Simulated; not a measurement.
**HfS2 monolayer (1T): modes against uniaxial strain along the armchair direction, normal to a, with the width clamped**

Aim: how do the optical modes of HfS2 monolayer (1T) shift and split under this strain?

Program: an electronic-structure code. Level of theory: DFT PBE, scalar-relativistic, plane waves, PAW; PAW set soft_1. Results are calculated unless marked as measured.

This is a report of a sequence of runs, with most program output left out.

## Step 1: The starting structure

The cell holds 3 atoms: 1 Hf and 2 S. Cell: a = 3.590 Å, b = 3.590 Å, c = 29.504 Å, α = 90.0°, β = 90.0°, γ = 120.0°. Vacuum lies along c. The height across the vacuum is the one that the program set for its solve, not the one typed.

## Step 2: Relaxation

The cell and atoms are relaxed, since residual forces and stress would shift the frequencies. The program lengthens the typed cell of 20.0 Å along the normal to 29.5 Å, as its cut-off of the electrostatics needs, and moves no atom.

input.yaml reads:

```yaml
crystal:
  lattice:
    - [3.59, 0.0, 0.0]
    - [-1.795, 3.10903, 0.0]
    - [0.0, 0.0, 20.0]
  atoms:
    - { symbol: Hf, position: [0.0, 0.0, 0.5] }
    - { symbol: S, position: [0.333333, 0.666667, 0.5713] }
    - { symbol: S, position: [0.666667, 0.333333, 0.4287] }
  periodic: [true, true, false]
kpoints:
  mp_grid: { grid: [9, 9, 1] }
hamiltonian:
  xc: pbe
  pseudopotentials: { kind: paw, paw: { folder: soft_1 } }
scf:
  occupations: { method: gaussian, width: 0.02 }
output:
  forces: true
  stress: true
  eigenvalues: true
relax:
  adjacent_minimum: "off"
  f_tol: 0.005
  max_steps: 80
  cell: { stress_2d_tol: 0.02 }
```

Run with:

```bash
$ dft run input.yaml --threads 4 --pin off --max-ram 16384MiB --backend cpu --events-out ev --progress --plain --runs-dir out
```

It took 7.9 s on 4 threads of Arm Neoverse V2, shared host; peak memory 0.66 GiB.

Step by step:

| step | energy less that of the first step (eV) | largest force component (eV/Å) | volume (Å³) |
| --- | --- | --- | --- |
| 1 | 0.0000 | 0.6066 | 329.31 |
| 2 | -0.0311 | 0.4366 | 337.93 |
| 3 | -0.0485 | 0.0087 | 341.60 |
| 4 | -0.0486 | 0.0006 | 340.85 |
| 5* | -0.0492 | 0.0011 | 340.85 |

Relaxation steps marked * repeat the geometry before them on a plane-wave basis chosen anew for their cell, so energy and pressure can jump there.

The run keeps the 12 symmetry operations that it works with, so distortions that break them were not tested.

```csv
cell as run,before,after,change
a (Å),3.590,3.652,+1.7 %
b (Å),3.590,3.652,+1.7 %
```

The atoms that moved most (Å, along periodic axes as changes of fractional coordinates times the final cell, across vacuum about the mean position):

```csv
atom,dx,dy,dz,length
S3,0.000,0.000,-0.020,0.020
S2,0.000,0.000,0.020,0.020
```

The relaxed structure:

```cif
data_structure
_symmetry_space_group_name_H-M 'P 1'
_symmetry_Int_Tables_number 1
_cell_length_a 3.6524
_cell_length_b 3.6524
_cell_length_c 29.5040
_cell_angle_alpha 90.000
_cell_angle_beta 90.000
_cell_angle_gamma 120.000
_cell_volume 340.85
loop_
_atom_site_label
_atom_site_type_symbol
_atom_site_fract_x
_atom_site_fract_y
_atom_site_fract_z
_atom_site_occupancy
Hf1 Hf 0.00000 0.00000 0.33894 1
S2 S 0.33333 0.66667 0.38796 1
S3 S 0.66667 0.33333 0.28992 1
```

Numbers from this step:

| Item | Value |
| --- | --- |
| gap on the k-mesh | 1.328 eV |
| area per atom | 3.851 Å² |

The relaxation ends with a largest force component of 0.0011 eV/Å.

## Step 3: Tight relaxation

Phonons need small forces and stress, so the relaxation is finished with tight tolerances on 9×9×1 k points.

input.yaml reads:

```yaml
crystal:
  lattice:
    - [3.6523977563, 0.0, 0.0]
    - [-1.8261988781, 3.1630692417, 0.0]
    - [0.0, 0.0, 29.504]
  atoms:
    - { symbol: Hf, position: [0.0, 0.0, 0.3389370933] }
    - { symbol: S, position: [0.3333333333, 0.6666666667, 0.3879551057] }
    - { symbol: S, position: [0.6666666667, 0.3333333333, 0.2899190809] }
  periodic: [true, true, false]
kpoints:
  mp_grid: { grid: [9, 9, 1] }
hamiltonian:
  xc: pbe
  pseudopotentials: { kind: paw, paw: { folder: soft_1 } }
scf:
  occupations: { method: fixed }
output:
  forces: true
  stress: true
  eigenvalues: true
  write_density: true
  write_potential: true
  elf: true
  volumetric_format: npy
relax:
  adjacent_minimum: "off"
  f_tol: 0.001
  max_steps: 60
  cell: { stress_2d_tol: 0.002 }
```

The job ended after 6 s (4 threads; peak memory 0.66 GiB).

Little changed from the start: no atom moved by 0.005 Å and no cell edge by 0.1 %.

Numbers from this step:

```yaml
gap_on_the_k_mesh: 1.326 eV
area_per_atom: 3.85 Å²
```

Electrostatic potential energy in the ac plane at fractional y = 0.000, with atoms of Hf within 0.2 Å of it. With pseudopotentials it is smooth inside the atoms' cores, unlike the true potential.

Values in eV, 24 rows by 14 columns, each cell a mean:
```
  0   0   0   0   0   0   0   0   0   0   0   0   0   0
  0   0   0   0   0   0   0   0   0   0   0   0   0   0
  0   0   0   0   0   0   0   0   0   0   0   0   0   0
  0   0   0   0   0   0   0   0   0   0   0   0   0   0
  0   0   0   0   0   0   0   0   0   0   0   0   0   0
  0   0   0   0   0   0   0   0   0   0   0   0   0   0
  0   0   0   0   0   0   0   0   0   0   0   0   0   0
  0   0   0   0   0   0   0   0   0   0   0   0   0   0
  0   0   0   0   0   0   0   0   0   0   0   0   0   0
  0   0   0   0   0   0   0   0   0   0   0   0   0   0
  0   0   0   0   0   0   0   0   0   0   0   0   0   0
  0   0   0   0   0   0   0   0   0   0   0   0   0   0
  0   0   0   0   0   0   0   0   0   0   0   0   0   0
  0   0   0   0  -1  -1  -1  -1  -1  -1   0   0   0   0
 -7  -7  -5  -4  -4  -5  -6  -6  -6  -5  -4  -5  -6  -7
-20 -20 -20 -18 -14  -8  -5  -5  -6  -9 -15 -19 -20 -20
-17 -16 -15 -13  -9  -7  -6  -6  -6  -7 -10 -14 -16 -17
 -2  -2  -2  -2  -2  -3  -4  -4  -3  -3  -2  -2  -2  -2
  0   0   0   0   0   0   0   0   0   0   0   0   0   0
  0   0   0   0   0   0   0   0   0   0   0   0   0   0
  0   0   0   0   0   0   0   0   0   0   0   0   0   0
  0   0   0   0   0   0   0   0   0   0   0   0   0   0
  0   0   0   0   0   0   0   0   0   0   0   0   0   0
  0   0   0   0   0   0   0   0   0   0   0   0   0   0
```
Columns run along a (3.7 Å; values clipped at the 3rd and 97th percentile), rows up along c (29.5 Å). Atoms in or near the plane, at fractional coordinates: Hf at (0.00, 0.34).

Valence density in the ac plane at fractional y = 0.000, with atoms of Hf within 0.2 Å of it. It is the smooth field of the valence electrons, not physical close to the nuclei.

Values in e/Å³, 24 rows by 14 columns, each cell a mean:
```
 0  0  0  0  0  0  0  0  0  0  0  0  0  0
 0  0  0  0  0  0  0  0  0  0  0  0  0  0
 0  0  0  0  0  0  0  0  0  0  0  0  0  0
 0  0  0  0  0  0  0  0  0  0  0  0  0  0
 0  0  0  0  0  0  0  0  0  0  0  0  0  0
 0  0  0  0  0  0  0  0  0  0  0  0  0  0
 0  0  0  0  0  0  0  0  0  0  0  0  0  0
 0  0  0  0  0  0  0  0  0  0  0  0  0  0
 0  0  0  0  0  0  0  0  0  0  0  0  0  0
 0  0  0  0  0  0  0  0  0  0  0  0  0  0
 0  0  0  0  0  0  0  0  0  0  0  0  0  0
 0  0  0  0  0  0  0  0  0  0  0  0  0  0
 0  0  0  0  0  0  0  0  0  0  0  0  0  0
 0  0  0  0  0  0  0  0  0  0  0  0  0  0
 0  0  0  0  0  0  0  0  0  0  0  0  0  0
26 16  5  1  0  0  0  0  0  0  0  2  7 19
 6  4  1  0  0  0  0  0  0  0  0  1  2  4
 0  0  0  0  0  0  0  0  0  0  0  0  0  0
 0  0  0  0  0  0  0  0  0  0  0  0  0  0
 0  0  0  0  0  0  0  0  0  0  0  0  0  0
 0  0  0  0  0  0  0  0  0  0  0  0  0  0
 0  0  0  0  0  0  0  0  0  0  0  0  0  0
 0  0  0  0  0  0  0  0  0  0  0  0  0  0
 0  0  0  0  0  0  0  0  0  0  0  0  0  0
```
Columns run along a (3.7 Å), rows up along c (29.5 Å). Atoms in or near the plane, at fractional coordinates: Hf at (0.00, 0.34).

ELF in the ac plane at fractional y = 0.000, with atoms of Hf within 0.2 Å of it. It is the smooth field of the valence electrons, not physical close to the nuclei.

Values, 24 rows by 14 columns, each cell a mean:
```
0.00 0.00 0.00 0.00 0.00 0.00 0.00 0.00 0.00 0.00 0.00 0.00 0.00 0.00
0.00 0.00 0.00 0.00 0.00 0.00 0.00 0.00 0.00 0.00 0.00 0.00 0.00 0.00
0.00 0.00 0.00 0.00 0.00 0.00 0.00 0.00 0.00 0.00 0.00 0.00 0.00 0.00
0.00 0.00 0.00 0.00 0.00 0.00 0.00 0.00 0.00 0.00 0.00 0.00 0.00 0.00
0.00 0.00 0.00 0.00 0.00 0.00 0.00 0.00 0.00 0.00 0.00 0.00 0.00 0.00
0.00 0.00 0.00 0.00 0.00 0.00 0.00 0.00 0.00 0.00 0.00 0.00 0.00 0.00
0.00 0.00 0.00 0.00 0.00 0.00 0.00 0.00 0.00 0.00 0.00 0.00 0.00 0.00
0.00 0.00 0.00 0.00 0.00 0.00 0.00 0.00 0.00 0.00 0.00 0.00 0.00 0.00
0.00 0.00 0.00 0.00 0.00 0.00 0.00 0.00 0.00 0.00 0.00 0.00 0.00 0.00
0.00 0.00 0.00 0.00 0.00 0.00 0.00 0.00 0.00 0.00 0.00 0.00 0.00 0.00
0.00 0.00 0.00 0.00 0.00 0.00 0.00 0.00 0.00 0.00 0.00 0.00 0.00 0.00
0.00 0.00 0.00 0.00 0.00 0.00 0.00 0.00 0.00 0.00 0.00 0.00 0.00 0.00
0.00 0.00 0.00 0.00 0.01 0.01 0.02 0.02 0.02 0.01 0.01 0.00 0.00 0.00
0.01 0.02 0.04 0.10 0.20 0.32 0.40 0.42 0.38 0.29 0.18 0.07 0.03 0.01
0.07 0.08 0.15 0.36 0.58 0.72 0.76 0.77 0.76 0.69 0.54 0.28 0.13 0.08
0.75 0.73 0.62 0.36 0.20 0.26 0.38 0.41 0.35 0.23 0.21 0.45 0.66 0.74
0.42 0.40 0.34 0.29 0.37 0.52 0.63 0.64 0.60 0.48 0.34 0.29 0.36 0.41
0.04 0.05 0.12 0.30 0.49 0.62 0.69 0.70 0.68 0.59 0.45 0.23 0.10 0.05
0.00 0.00 0.01 0.03 0.06 0.11 0.16 0.17 0.15 0.10 0.05 0.02 0.01 0.00
0.00 0.00 0.00 0.00 0.00 0.00 0.00 0.00 0.00 0.00 0.00 0.00 0.00 0.00
0.00 0.00 0.00 0.00 0.00 0.00 0.00 0.00 0.00 0.00 0.00 0.00 0.00 0.00
0.00 0.00 0.00 0.00 0.00 0.00 0.00 0.00 0.00 0.00 0.00 0.00 0.00 0.00
0.00 0.00 0.00 0.00 0.00 0.00 0.00 0.00 0.00 0.00 0.00 0.00 0.00 0.00
0.00 0.00 0.00 0.00 0.00 0.00 0.00 0.00 0.00 0.00 0.00 0.00 0.00 0.00
```
Columns run along a (3.7 Å), rows up along c (29.5 Å). Atoms in or near the plane, at fractional coordinates: Hf at (0.00, 0.34).

The largest force component left is 0.43 meV/Å, within the tolerances set.

## Step 4: Modes at rest

The force constants come from the linear response of the density to a displacement.

The modes at rest are the reference of the series.

input.yaml, the sections that differ from step 3:

```yaml
crystal:
  lattice:
    - [3.6519282786, 0.0, 0.0]
    - [-1.8259641393, 3.1626626621, 0.0]
    - [0.0, 0.0, 29.504]
  atoms:
    - { symbol: Hf, position: [0.0, 0.0, 0.3389370933] }
    - { symbol: S, position: [0.3333333333, 0.6666666667, 0.3879577897] }
    - { symbol: S, position: [0.6666666667, 0.3333333333, 0.2899163969] }
  periodic: [true, true, false]
output:
  eigenvalues: true
phonons:
  method: dfpt
# kpoints, hamiltonian, scf: as in step 3
# relax: removed
```

The job ended after 35 s (4 threads; peak memory 1.1 GiB).

This step gave:

```yaml
sum_rule_residual_before_enforcement: 1.55e-4 eV/Å²
point_group: -3m
highest_optical_mode_at_the_zone_centre_no_lo_to_term: 314.2 cm⁻¹
lowest_optical_zone_centre_mode: 141.4 cm⁻¹
```

Without the LO-TO term. Patterns of degenerate modes are one choice out of their space. The modes at Γ (shares of kinetic energy by element, %):

```
mode  frequency (cm⁻¹)  symmetry  Hf %  S %
   1               0.0  acoustic    74   26
   2               0.0  acoustic    74   26
   3               0.0  acoustic    74   26
   4             141.4        Eu    26   74
   5             141.4        Eu    26   74
   6             250.0        Eg     0  100
   7             250.0        Eg     0  100
   8             313.2       A2u    26   74
   9             314.2       A1g     0  100
```

Displacements in mode 4 (141.4 cm⁻¹), the largest set to 1:
```
Hf1  0.00 -0.36  0.00
S2   0.00  1.00  0.00
S3   0.00  1.00  0.00
```

Displacements in mode 9 (314.2 cm⁻¹), the largest set to 1:
```
Hf1  0.00  0.00  0.00
S2   0.00  0.00 -1.00
S3   0.00  0.00  1.00
```

Before it was imposed, the acoustic sum rule was missed by 1.6e-4 eV/Å². Small misses are needed for a sound result but don't prove that mesh and cutoff are converged. The lowest optical mode is real, 141 cm⁻¹.

## Step 5: Relaxation of a member: uniaxial strain of +5 % along the armchair direction, normal to a, with the width clamped

The cell takes a uniaxial strain of +5 % along the armchair direction, normal to a, with the width clamped. The cell is held, and the atoms relax in it.

input.yaml reads:

```yaml
crystal:
  lattice:
    - [3.6519282786, 0.0, 0.0]
    - [-1.8259641393, 3.3207957951, 0.0]
    - [0.0, 0.0, 29.504]
  atoms:
    - { symbol: Hf, position: [0.0, 0.0, 0.3389370933] }
    - { symbol: S, position: [0.3310773071, 0.6621546141, 0.386824758] }
    - { symbol: S, position: [0.6689226929, 0.3378453859, 0.2910494286] }
  periodic: [true, true, false]
kpoints:
  mp_grid: { grid: [9, 9, 1] }
hamiltonian:
  xc: pbe
  pseudopotentials: { kind: paw, paw: { folder: soft_1 } }
scf:
  occupations: { method: gaussian, width: 0.02 }
output:
  forces: true
  stress: true
  eigenvalues: true
relax:
  adjacent_minimum: "off"
  f_tol: 0.001
  max_steps: 60
```

Wall time 15 s (4 threads); peak memory 0.7 GiB; 55 s of CPU time.

The steps of the relaxation:

```
step  energy less that of the first step (eV)  largest force component (eV/Å)
   1                                   0.0000                          0.0883
   2                                   0.0006                          0.1219
   3                                  -0.0008                          0.0015
   4                                  -0.0008                          0.0015
   5                                  -0.0008                          0.0006
```

Relaxation step 2 was tried and not accepted.

Forces are held to the 4 operations that the run works with; a distortion that breaks them can't arise in this run.

Final coordinates:

```xyz
3
Lattice="3.6519 0.0000 0.0000 -1.8260 3.3208 0.0000 0.0000 0.0000 29.5040" Properties=species:S:1:pos:R:3
Hf    0.0000    0.0000   10.0000
S     0.0000    2.1965   11.4044
S     1.8260    1.1243    8.5956
```

Numbers from this step:

| Item | Value |
| --- | --- |
| gap on the k-mesh | 1.441 eV |
| area per atom | 4.042 Å² |

The largest force component left is 0.59 meV/Å.

## Step 6: Modes of this member: uniaxial strain of +5 % along the armchair direction, normal to a, with the width clamped

The zone-centre modes follow for uniaxial strain of +5 % along the armchair direction, normal to a, with the width clamped.

input.yaml, the sections that differ from step 5:

```yaml
crystal:
  lattice:
    - [3.6519282786, 0.0, 0.0]
    - [-1.8259641393, 3.3207957951, 0.0]
    - [0.0, 0.0, 29.504]
  atoms:
    - { symbol: Hf, position: [0.0, 0.0, 0.3389370933] }
    - { symbol: S, position: [0.3307194218, 0.6614388436, 0.3865374282] }
    - { symbol: S, position: [0.6692805782, 0.3385611564, 0.2913367584] }
  periodic: [true, true, false]
scf:
  occupations: { method: fixed }
output:
  eigenvalues: true
phonons:
  method: dfpt
# kpoints, hamiltonian: as in step 5
# relax: removed
```

Run time: 65 s. Hardware: 4 threads; peak memory 1.2 GiB; 4 min of CPU time.

Numbers from this step:

| Property | Result |
| --- | --- |
| sum-rule residual before enforcement | 1.32e-4 eV/Å² |
| point group | 2/m |
| highest optical mode at the zone centre (no LO-TO term) | 301.1 cm⁻¹ |
| lowest optical zone-centre mode | 119.5 cm⁻¹ |

Without the LO-TO term. Patterns of degenerate modes are one choice out of their space. The modes at Γ (shares of kinetic energy by element, %):

| mode | frequency (cm⁻¹) | symmetry | Hf % | S % |
| --- | --- | --- | --- | --- |
| 1 | 0.0 | acoustic | 74 | 26 |
| 2 | 0.0 | acoustic | 74 | 26 |
| 3 | 0.0 | acoustic | 74 | 26 |
| 4 | 119.5 | Bu | 26 | 74 |
| 5 | 138.8 | Au | 26 | 74 |
| 6 | 242.0 | Ag | 0 | 100 |
| 7 | 252.1 | Bg | 0 | 100 |
| 8 | 297.1 | Bu | 26 | 74 |
| 9 | 301.1 | Ag | 0 | 100 |

The lowest optical mode is real, 119 cm⁻¹, and the highest lies at 301.1 cm⁻¹.

For the highest optical mode at the zone centre (no LO-TO term), step 4 gave 314 cm⁻¹; this run, with strain 5 %, gives 301 cm⁻¹ (-4 %).

## Step 7: A member of the series: uniaxial strain of -3 % along the armchair direction, normal to a, with the width clamped

The cell takes a uniaxial strain of -3 % along the armchair direction, normal to a, with the width clamped. The cell is held, and the atoms relax in it.

input.yaml reads:

```yaml
crystal:
  lattice:
    - [3.6519282786, 0.0, 0.0]
    - [-1.8259641393, 3.0677827823, 0.0]
    - [0.0, 0.0, 29.504]
  atoms:
    - { symbol: Hf, position: [0.0, 0.0, 0.3389370933] }
    - { symbol: S, position: [0.3348953733, 0.6697907466, 0.3885168523] }
    - { symbol: S, position: [0.6651046267, 0.3302092534, 0.2893573343] }
  periodic: [true, true, false]
kpoints:
  mp_grid: { grid: [9, 9, 1] }
hamiltonian:
  xc: pbe
  pseudopotentials: { kind: paw, paw: { folder: soft_1 } }
scf:
  occupations: { method: gaussian, width: 0.02 }
output:
  forces: true
  stress: true
  eigenvalues: true
relax:
  adjacent_minimum: "off"
  f_tol: 0.001
  max_steps: 60
```

Elapsed: 12 s, on 4 threads; peak memory 0.66 GiB; 45 s of CPU time.

[end of part 1 of 2]

[Logs are printed without paths, hosts, clocks, repeated set-up lines and the standing remarks that a program may print on its own settings, such as how far it seeks lower states.]

[Hosts, paths, dates, database ids (printed as entryN), source tags and the programs' standing remarks are cut or masked in the printed files.]
